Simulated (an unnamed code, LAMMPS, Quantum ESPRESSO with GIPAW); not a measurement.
# Melt-quench, DFT and GIPAW on a model amorphous boron-doped silica, part 3 of 3

LAMMPS, the unnamed code and Quantum ESPRESSO with GIPAW; PBE.

So far. Step 3 (Electric field gradients): The largest coupling is 7.2 MHz, on O48 (bridging B-O-Si).

### Step 5. Shieldings

Level of this step: DFT, PBE, plane-wave PAW (pslibrary 1.0.0 recipes), scalar-relativistic, GIPAW shieldings (Quantum ESPRESSO with GIPAW).

Linear response to a magnetic field of long wavelength gives the induced current, and from it the shielding tensor of every atom at once.

Contents of nmr.in:

```
&inputgipaw
  job = 'nmr'
  prefix = 'x'
  tmp_dir = './tmp/'
  restart_mode = 'from_scratch'
  verbosity = 'low'
  q_gipaw = 0.01
  spline_ps = .true.
  conv_threshold = 1.0d-12
  use_nmr_macroscopic_shape = .false.
  pawproj(1) = .true.
  pawproj(2) = .true.
  pawproj(3) = .true.
/
```

Run with:

```sh
mpirun -np 4 gipaw.x -in nmr.in > nmr.out
```

The log of the run:

```text
[banner, memory and clock lines left out]
[a note of our patched build left out]

     Parallelizing q-star over 1 images

     IMPORTANT: XC functional enforced from input :
     Exchange-correlation= PBE
                           (   1   4   3   4   0   0   0)
     Any further DFT definition will be discarded
     Please, verify this is what you really want

     Check: negative core charge=   -0.000003

     negative rho (up, down):  2.641E-04 0.000E+00
[...]
alpha_pv=     38.9449 eV

     spline_ps is .false., expect some extrapolation errors

     q-space interpolation up to    60.00 Rydberg

     GIPAW job: nmr
     NMR macroscopic correction: no
[...]
Computing the magnetic susceptibility     isolve=0    ethr=  0.1000E-11
     Starting from scratch
     k-point #    1 of     1      pool #  1

     End of magnetic susceptibility calculation

     f-sum rule (1st term):
          -240.8995          0.0482          0.0232
             0.0485       -240.8810          0.0494
             0.0227          0.0491       -240.8853

     f-sum rule (2nd term):
            -5.4658         -0.0002          0.0038
            -0.0011         -5.4644         -0.0063
             0.0040         -0.0055         -5.4590

     f-sum rule (should be  -246.3500):
          -246.3653          0.0480          0.0269
             0.0474       -246.3454          0.0431
             0.0267          0.0436       -246.3443

[... susceptibilities left out ...]
     Contributions to the NMR chemical shifts: -------------------------------

     Macroscopic shape contribution in ppm:                    0.00
             0.0000          0.0000          0.0000
             0.0000          0.0000          0.0000
             0.0000          0.0000          0.0000

     Core contribution in ppm:

     Atom  1  Si  pos: (  0.969532  0.178867  0.594100)  core sigma:         837.79
     Atom  2  Si  pos: (  0.730991  0.237943  0.094120)  core sigma:         837.79
     Atom  3  Si  pos: (  0.786989  0.407935  0.387413)  core sigma:         837.79
     Atom  4  Si  pos: (  0.459919  0.369063  0.536375)  core sigma:         837.79
     Atom  5  Si  pos: (  0.440132  0.834926  0.188426)  core sigma:         837.79
[...]
Atom 13  Si  pos: (  0.600261  0.491808  0.810928)  core sigma:         837.79
     Atom 14  B   pos: (  0.720214 -0.008966  0.587649)  core sigma:         165.26
     Atom 15  B   pos: (  0.474671  0.364805  0.011657)  core sigma:         165.26
     Atom 16  B   pos: (  0.017641  0.462794  0.028665)  core sigma:         165.26
     Atom 17  B   pos: (  0.361873  0.919033  0.959733)  core sigma:         165.26
     Atom 18  O   pos: (  0.849444  0.049861  0.648273)  core sigma:         271.07
     Atom 19  O   pos: (  0.827955  0.231216  0.965923)  core sigma:         271.07
     Atom 20  O   pos: (  0.329847  0.484734  0.482593)  core sigma:         271.07
     Atom 21  O   pos: (  0.693183  0.006531  0.437152)  core sigma:         271.07
     Atom 22  O   pos: (  0.579968  0.213383  1.119696)  core sigma:         271.07
[...]
Atom 49  O   pos: (  0.617347  0.407799  0.452688)  core sigma:         271.07

     Bare contribution in ppm:

     Atom  1  Si  pos: (  0.969532  0.178867  0.594100)  bare sigma:         -25.50
[...]
Atom  2  Si  pos: (  0.730991  0.237943  0.094120)  bare sigma:         -25.77
[...]
Atom  3  Si  pos: (  0.786989  0.407935  0.387413)  bare sigma:         -24.99
[...]
Atom  4  Si  pos: (  0.459919  0.369063  0.536375)  bare sigma:         -25.30
[...]
Atom  5  Si  pos: (  0.440132  0.834926  0.188426)  bare sigma:         -25.51
[...]
Atom 13  Si  pos: (  0.600261  0.491808  0.810928)  bare sigma:         -25.46
[...]
Atom 25  O   pos: (  0.049845  0.312587  0.047286)  Total sigma:         166.66
[...]
O      25    anisotropy:    -99.76    eta:    0.9791
[...]
Atom 26  O   pos: (  0.773664  0.453369  0.767252)  Total sigma:         200.09
[...]
O      26    anisotropy:     64.05    eta:    0.1045
[...]
Atom 27  O   pos: (  1.011257  0.281698  0.740015)  Total sigma:         207.21
[...]
O      27    anisotropy:     65.88    eta:    0.2136
[...]
Atom 28  O   pos: (  0.050675  0.566593  0.136389)  Total sigma:         188.99
[...]
O      28    anisotropy:   -107.14    eta:    0.5608
[...]
Atom 29  O   pos: (  0.367582  0.964866  0.293815)  Total sigma:         207.13
[...]
O      29    anisotropy:     81.06    eta:    0.3110
[...]
Atom 30  O   pos: (  0.781494  0.076133  0.159477)  Total sigma:         219.06
[...]
O      30    anisotropy:     87.52    eta:    0.2071
[...]
Atom 31  O   pos: (  0.323357  0.362628  0.005986)  Total sigma:         162.22
[...]
O      31    anisotropy:   -103.36    eta:    0.1405
[...]
Atom 32  O   pos: (  0.862345  0.573574  0.404010)  Total sigma:         211.67
[...]
O      32    anisotropy:     76.84    eta:    0.1338
[...]
Atom 33  O   pos: (  0.123604  0.085616  0.494596)  Total sigma:         214.95
[...]
O      33    anisotropy:     79.38    eta:    0.0836
[...]
Atom 34  O   pos: (  0.381721  0.766186  0.555827)  Total sigma:         209.54
[...]
O      34    anisotropy:     84.63    eta:    0.1684
[...]
Atom 35  O   pos: (  0.129174  0.688608  0.398605)  Total sigma:         217.18
[...]
O      35    anisotropy:     84.88    eta:    0.0128
[...]
Atom 36  O   pos: (  0.394776  0.677472  0.268319)  Total sigma:         200.07
[...]
O      36    anisotropy:     60.18    eta:    0.2576
[...]
Atom 37  O   pos: (  0.400618  0.200740  0.503034)  Total sigma:         215.38
[...]
O      37    anisotropy:     71.25    eta:    0.1337
[...]
Atom 38  O   pos: (  0.778165  0.371815  0.208796)  Total sigma:         194.03
[...]
O      38    anisotropy:     52.53    eta:    0.3061
[...]
Atom 39  O   pos: (  0.232956  0.232955  0.260729)  Total sigma:         202.90
[...]
O      39    anisotropy:     70.64    eta:    0.1454
[...]
Atom 40  O   pos: (  0.376898  0.843606  0.017809)  Total sigma:         182.69
[...]
O      40    anisotropy:   -101.71    eta:    0.5319
[...]
Atom 41  O   pos: (  0.256680  0.043277  1.042251)  Total sigma:         196.33
[...]
O      41    anisotropy:    -97.72    eta:    0.5500
[...]
Atom 42  O   pos: (  0.488400  0.382928  0.715802)  Total sigma:         200.03
[...]
O      42    anisotropy:     60.01    eta:    0.3627
[...]
Atom 43  O   pos: (  0.564134  0.664701  0.773502)  Total sigma:         215.25
[...]
O      43    anisotropy:     89.11    eta:    0.0076
[...]
Atom 44  O   pos: ( -0.014628  0.469184  0.934645)  Total sigma:         162.72
[...]
O      44    anisotropy:   -104.89    eta:    0.5590
[...]
Atom 45  O   pos: (  0.912153  0.830685  0.264083)  Total sigma:         216.45
[...]
O      45    anisotropy:     96.06    eta:    0.0821
[...]
Atom 46  O   pos: (  0.892028  0.283188  0.466606)  Total sigma:         207.81
[...]
O      46    anisotropy:     84.48    eta:    0.1695
[...]
Atom 47  O   pos: (  0.621906  0.840742  0.176481)  Total sigma:         207.03
[...]
O      47    anisotropy:     78.13    eta:    0.0628
[...]
Atom 48  O   pos: (  0.636901  0.914749  0.644041)  Total sigma:         188.80
[...]
O      48    anisotropy:   -113.96    eta:    0.2010
[...]
Atom 49  O   pos: (  0.617347  0.407799  0.452688)  Total sigma:         210.12
[...]
O      49    anisotropy:     91.19    eta:    0.0909
[...]
```

This build of gipaw.x prints that it isn't audited and that its numbers are no references by themselves.

The f-sum rule, a check on cutoff and mesh, is missed by at most 0.015 electrons on its diagonal, or 3.1e-4 an atom. Its off-diagonal terms don't vanish on a single k-point.

### Step 6. Sites, surroundings and shifts

A spectrum shows classes of sites and no single atoms, so each atom is labelled by its neighbours.

Shifts follow from reference lines fitted to measured solids with this functional and these files. 29Si: δ = (307.6 − σ) / 1.246, zero at TMS, fitted to 11 measured sites in Al2Si2O5(OH)4, Al2SiO5, BaSiO3, Li2Si2O5, LiAlSi2O6, Mg3Si4O10(OH)2, Na2Si2O5, SiO2 and SrLi2SiO4 and others, with a scatter of 1.4 ppm (standard error over the points kept); 11B: δ = (94.1 − σ) / 0.982, zero at BF3·OEt2, fitted to 4 measured sites in BN, Ca(BH4)2, CaB2Si2O8 and Na2Al2B2O7, with a scatter of 0.19 ppm (standard error over the points kept); 17O: δ = (263.5 − σ) / 1.182, zero at liquid water, fitted to 7 measured sites in Al2O3, Li2SO4·H2O, MgO, Na2Si2O5 and SiO2, with a scatter of 5.0 ppm (standard error over the points kept). Those crystals were relaxed in atoms and cell by the unnamed code on the PAW set used for this model (soft_1). The σ that goes into the lines is σ_iso plus the shape term of a spherical sample, 6.6 ppm here. The silicon line rests on four-coordinate oxides alone. NaBH4 (an ordered model of a disordered phase, 8 ppm off the line) was left out of the boron fit. Of the shifts, some of 29Si (fitted from -108.5 to -68 ppm) lie beyond the fitted range, where the error can exceed the scatter.

The shieldings hold no macroscopic shape term. Neighbours count within bond cut-offs, each next neighbour once, also across a shared edge; Qn counts bridges to any network cation, and angles are those at anions between two network cations; modifiers count anions within a fixed reach (Li 2.6, Na and Ca 3.0, Sr 3.2, Ba 3.4, K 3.45 Å to O), and bonds to H stay out of an anion's mean; (×n) marks like atoms. Qn is a tetrahedron with n bridging anions; a number in brackets is a coordination number. C_Q is for 11B and 17O.

```
atom      surroundings         further  mean bond (Å)  bridge angle (°)  σ_iso (ppm)  span (ppm)  δ_iso (ppm)  C_Q (MHz)   η_Q
 Si1                Q4  next 1 B, 3 Si          1.638               142        431.1        33.4       -104.4          -     -
 Si2                Q4  next 1 B, 3 Si          1.633               138        424.8        35.1        -99.3          -     -
 Si3                Q4       next 4 Si          1.628               151        441.1        16.4       -112.4          -     -
 Si4                Q4       next 4 Si          1.628               144        432.3        28.3       -105.3          -     -
 Si5                Q4  next 1 B, 3 Si          1.630               143        431.8        37.4       -105.0          -     -
 Si6                Q4  next 1 B, 3 Si          1.628               145        437.9        23.6       -109.9          -     -
 Si7                Q4       next 4 Si          1.637               142        431.7        15.3       -104.9          -     -
 Si8                Q4       next 4 Si          1.628               148        437.0        23.3       -109.2          -     -
 Si9                Q4  next 3 B, 1 Si          1.622               137        429.8        19.9       -103.4          -     -
Si10                Q4  next 1 B, 3 Si          1.639               130        416.0        26.6        -92.3          -     -
Si11                Q4  next 2 B, 2 Si          1.632               154        447.2        14.1       -117.3          -     -
Si12                Q4  next 1 B, 3 Si          1.636               144        437.7        29.5       -109.7          -     -
Si13                Q4  next 1 B, 3 Si          1.629               137        428.7        17.3       -102.5          -     -
 B14              B[3]       next 3 Si          1.375               145         77.9        11.3          9.8       2.39  0.12
 B15              B[3]       next 3 Si          1.371               126         72.9         8.5         14.9       2.51  0.10
 B16              B[3]       next 3 Si          1.376               131         73.7        12.2         14.1       2.63  0.10
 B17              B[3]       next 3 Si          1.373               143         77.6        13.2         10.1       2.38  0.10
 O18   bridging B-O-Si               -          1.515               134        172.1           -         71.8      -6.36  0.42
 O19  bridging Si-O-Si               -          1.629               141        202.4           -         46.2      -6.25  0.33
 O20  bridging Si-O-Si               -          1.628               141        204.0           -         44.8      -6.05  0.25
 O21   bridging B-O-Si               -          1.500               142        174.1           -         70.1      -6.57  0.71
 O22   bridging B-O-Si               -          1.517               122        167.6           -         75.6      -5.26  0.07
 O23   bridging B-O-Si               -          1.506               128        185.1           -         60.8      -6.16  0.81
 O24   bridging B-O-Si               -          1.501               141        185.1           -         60.8      -6.46  0.33
 O25   bridging B-O-Si               -          1.499               127        166.7           -         76.4      -6.09  0.66
 O26  bridging Si-O-Si               -          1.637               130        200.1           -         48.1      -5.55  0.33
 O27  bridging Si-O-Si               -          1.636               130        207.2           -         42.1      -5.84  0.43
 O28   bridging B-O-Si               -          1.499               146        189.0           -         57.5      -6.91  0.62
 O29  bridging Si-O-Si               -          1.625               167        207.1           -         42.1      -6.85  0.07
 O30  bridging Si-O-Si               -          1.628               147        219.1           -         32.0      -6.48  0.21
 O31   bridging B-O-Si               -          1.495               127        162.2           -         80.1      -5.02  0.17
 O32  bridging Si-O-Si               -          1.637               137        211.7           -         38.3      -6.18  0.28
 O33  bridging Si-O-Si               -          1.636               144        215.0           -         35.5      -6.62  0.21
 O34  bridging Si-O-Si               -          1.641               157        209.5           -         40.1      -7.05  0.07
 O35  bridging Si-O-Si               -          1.641               144        217.2           -         33.6      -6.81  0.15
 O36  bridging Si-O-Si               -          1.635               127        200.1           -         48.1      -5.50  0.42
 O37  bridging Si-O-Si               -          1.627               137        215.4           -         35.1      -6.06  0.24
 O38  bridging Si-O-Si               -          1.632               141        194.0           -         53.2      -6.05  0.44
 O39  bridging Si-O-Si               -          1.622               143        202.9           -         45.7      -5.88  0.18
 O40   bridging B-O-Si               -          1.502               137        182.7           -         62.8      -6.38  0.58
 O41   bridging B-O-Si               -          1.495               150        196.3           -         51.3      -6.89  0.65
 O42  bridging Si-O-Si               -          1.632               131        200.0           -         48.1      -5.48  0.40
 O43  bridging Si-O-Si               -          1.621               161        215.3           -         35.3      -6.73  0.09
 O44   bridging B-O-Si               -          1.512               121        162.7           -         79.7      -5.34  0.41
 O45  bridging Si-O-Si               -          1.632               150        216.5           -         34.2      -6.67  0.12
 O46  bridging Si-O-Si               -          1.625               161        207.8           -         41.6      -6.72  0.07
 O47  bridging Si-O-Si               -          1.629               140        207.0           -         42.2      -6.11  0.29
 O48   bridging B-O-Si               -          1.500               160        188.8           -         57.6      -7.22  0.42
 O49  bridging Si-O-Si               -          1.628               166        210.1           -         39.6      -6.82  0.11
```

Gathered by surroundings (P_Q = |C_Q| (1 + η²/3)^½):

```
nucleus      surroundings  atoms  scale  mean (ppm)      range (ppm)  mean P_Q (MHz)
   29Si                Q4     13  δ_iso      -105.8  -117.3 to -92.3               -
    11B              B[3]      4  δ_iso        12.2      9.8 to 14.9            2.48
    17O   bridging B-O-Si     12  δ_iso        67.0     51.3 to 80.1            6.51
    17O  bridging Si-O-Si     20  δ_iso        41.3     32.0 to 53.2            6.35
```

Simulated spectrum: 29Si MAS at 10 kHz, 9.4 T (79.6 MHz), lines broadened by 2 ppm; rigid lattice, with dipolar and J couplings left out.

| δ (ppm) | intensity |
| --- | --- |
| -83.3 | 0.00 |
| -84.5 | 0.00 |
| -85.8 | 0.00 |
| -87.0 | 0.00 |
| -88.2 | 0.00 |
| -89.5 | 0.01 |
| -90.7 | 0.05 |
| -91.9 | 0.22 |
| -92.3 | 0.25 |
| -93.1 | 0.15 |
| -94.4 | 0.02 |
| -95.6 | 0.01 |
| -96.8 | 0.02 |
| -98.1 | 0.10 |
| -99.3 | 0.26 |
| -100.5 | 0.14 |
| -101.8 | 0.26 |
| -103.0 | 0.56 |
| -104.2 | 0.89 |
| -104.7 | 1.00 |
| -105.5 | 0.80 |
| -106.7 | 0.19 |
| -107.9 | 0.18 |
| -109.2 | 0.63 |
| -109.7 | 0.71 |
| -110.4 | 0.51 |
| -111.6 | 0.24 |
| -112.8 | 0.24 |
| -114.1 | 0.06 |
| -115.3 | 0.04 |
| -116.5 | 0.17 |
| -117.3 | 0.25 |
| -117.8 | 0.21 |
| -119.0 | 0.04 |
| -120.2 | 0.01 |
| -121.5 | 0.00 |
| -122.7 | 0.00 |
| -123.9 | 0.00 |
| -125.2 | 0.00 |
| -126.3 | 0.00 |

Well-separated maxima, weaker and overlapping ones left out (ppm: height): -92.3: 0.25, -99.3: 0.26, -104.7: 1.00, -109.7: 0.71, -117.3: 0.25.

Simulated spectrum: 11B fast MAS, 9.4 T (128.4 MHz), central transition to second order, lines broadened by 1.2 ppm; rigid lattice, with dipolar and J couplings and satellite transitions left out.

δ (ppm), intensity and a bar:
```
     17.9       0.00 
     16.8       0.00 
     15.8       0.00 
     14.8       0.01 
     13.8       0.01 
     12.7       0.04 #
     11.7       0.25 ########
     10.7       0.53 ################
     10.0       0.57 #################
      9.7       0.56 #################
      8.7       0.46 ##############
      7.6       0.59 ##################
      6.6       0.95 ############################
      6.2       1.00 ##############################
      5.6       0.93 ############################
      4.6       0.76 #######################
      3.5       0.70 #####################
      2.5       0.68 ####################
      1.5       0.71 #####################
      0.5       0.78 ########################
     -0.5       0.71 #####################
     -1.6       0.71 #####################
     -2.5       0.74 ######################
     -2.6       0.74 ######################
     -3.6       0.54 ################
     -4.6       0.22 ######
     -5.7       0.12 ####
     -6.7       0.11 ###
     -7.7       0.10 ###
     -8.7       0.09 ###
     -9.7       0.07 ##
    -10.8       0.06 ##
    -11.8       0.03 #
    -12.8       0.00 
    -13.8       0.00 
    -14.9       0.00 
    -15.9       0.00 
    -16.9       0.00 
    -17.8       0.00
```

Well-separated maxima, weaker and overlapping ones left out (ppm: height): 10.0: 0.57, 6.2: 1.00, 0.5: 0.78, -2.5: 0.74.

Simulated spectrum: 17O fast MAS, 16.4 T (94.7 MHz), central transition to second order, lines broadened by 8 ppm; rigid lattice, with dipolar and J couplings and satellite transitions left out.

(δ (ppm), intensity): (114.2, 0.00), (108.6, 0.00), (103.1, 0.00), (97.5, 0.00), (91.9, 0.00), (86.3, 0.01), (80.7, 0.02), (75.1, 0.09), (69.5, 0.19), (63.9, 0.23), (58.3, 0.27), (52.7, 0.33), (47.1, 0.38), (41.6, 0.48), (36.0, 0.66), (30.4, 0.86), (24.8, 0.99), (22.9, 1.00), (19.2, 0.95), (13.6, 0.80), (8.0, 0.68), (2.4, 0.54), (-3.2, 0.47), (-8.8, 0.38), (-14.4, 0.22), (-20.0, 0.10), (-25.5, 0.06), (-31.1, 0.04), (-36.7, 0.03), (-42.3, 0.01), (-47.9, 0.00), (-53.5, 0.00), (-59.1, 0.00), (-64.7, 0.00), (-70.3, 0.00), (-75.9, 0.00), (-81.0, 0.00)

Well-separated maxima, weaker and overlapping ones left out (ppm: height): 22.9: 1.00.

### Step 7. Result

One setting is changed on the same model to see how far the values hang on it.

Mean and r.m.s. change of σ_iso (ppm) by element against the run above.

```
    run  Si mean  Si r.m.s.  B mean  B r.m.s.  O mean  O r.m.s.
Γ alone     -0.6        1.5    +0.2       0.4   -14.4      14.8
```

### Step 8. What came out

| Quantity | Value |
| --- | --- |
| non-bridging anions per network cation | 0.00 |
| share of four-coordinate boron | 0 of 4 |
| 29Si in Q4 | 13 atoms, mean δ_iso -105.8 ppm |
| 11B, B with 3 neighbours | 4 atoms, mean δ_iso 12.2 ppm, mean P_Q 2.48 MHz |
| 17O, bridging B-O-Si | 12 atoms, mean δ_iso 67.0 ppm, mean P_Q 6.51 MHz |
| 17O, bridging Si-O-Si | 20 atoms, mean δ_iso 41.3 ppm, mean P_Q 6.35 MHz |

What this shows: The 49 atoms fall into 4 classes of surroundings; 29Si covers δ_iso -117.3 to -92.3 ppm over Q4. Over the 13 sites of class Q4, δ_iso falls with the mean bridging angle, by 0.94 ppm for each degree (correlation -0.96). The cell grew by 1.9 % in volume. With Γ alone the shieldings of O move most, by 14.8 ppm r.m.s. The shares of structural units belong to this one small cell, cooled at 20 K/ps, and are not those of a real glass; strain and the lack of motion tend to raise C_Q of tetrahedral and modifier sites. In tests on four oxide crystals this set-up gave field gradients 4 to 9 % above those of a second PAW code at oxygen, and 6 % below at Al in corundum. The response used a single k-point, (¼, ¼, ¼). In tests on three oxide cells of about 25 atoms that left errors of 1 to 3.5 ppm on Si and Al, under 1 ppm on B, Li and H and 5 to 12 ppm on O (r.m.s., against a shifted 2×2×2 mesh); other nuclei were not tested. Spans missed by up to 10 ppm on Si and Al and by tens of ppm on O, so none are given for anions.

[Banner, clock, file and message-heading lines were taken out of the pw.x and gipaw.x logs.]

[Logs are printed without paths, hosts, clocks, repeated set-up lines and the standing remarks that a program may print on its own settings, such as how far it seeks lower states.]

[Hosts, paths, dates, database ids (printed as entryN), source tags and the programs' standing remarks are cut or masked in the printed files.]

[Where a shifted k mesh is named, it is that of the shielding runs; field gradients and relaxations by the unnamed code can have run on the unshifted mesh.]

[This study's Quantum ESPRESSO runs used a patched development version (8.0dev).]
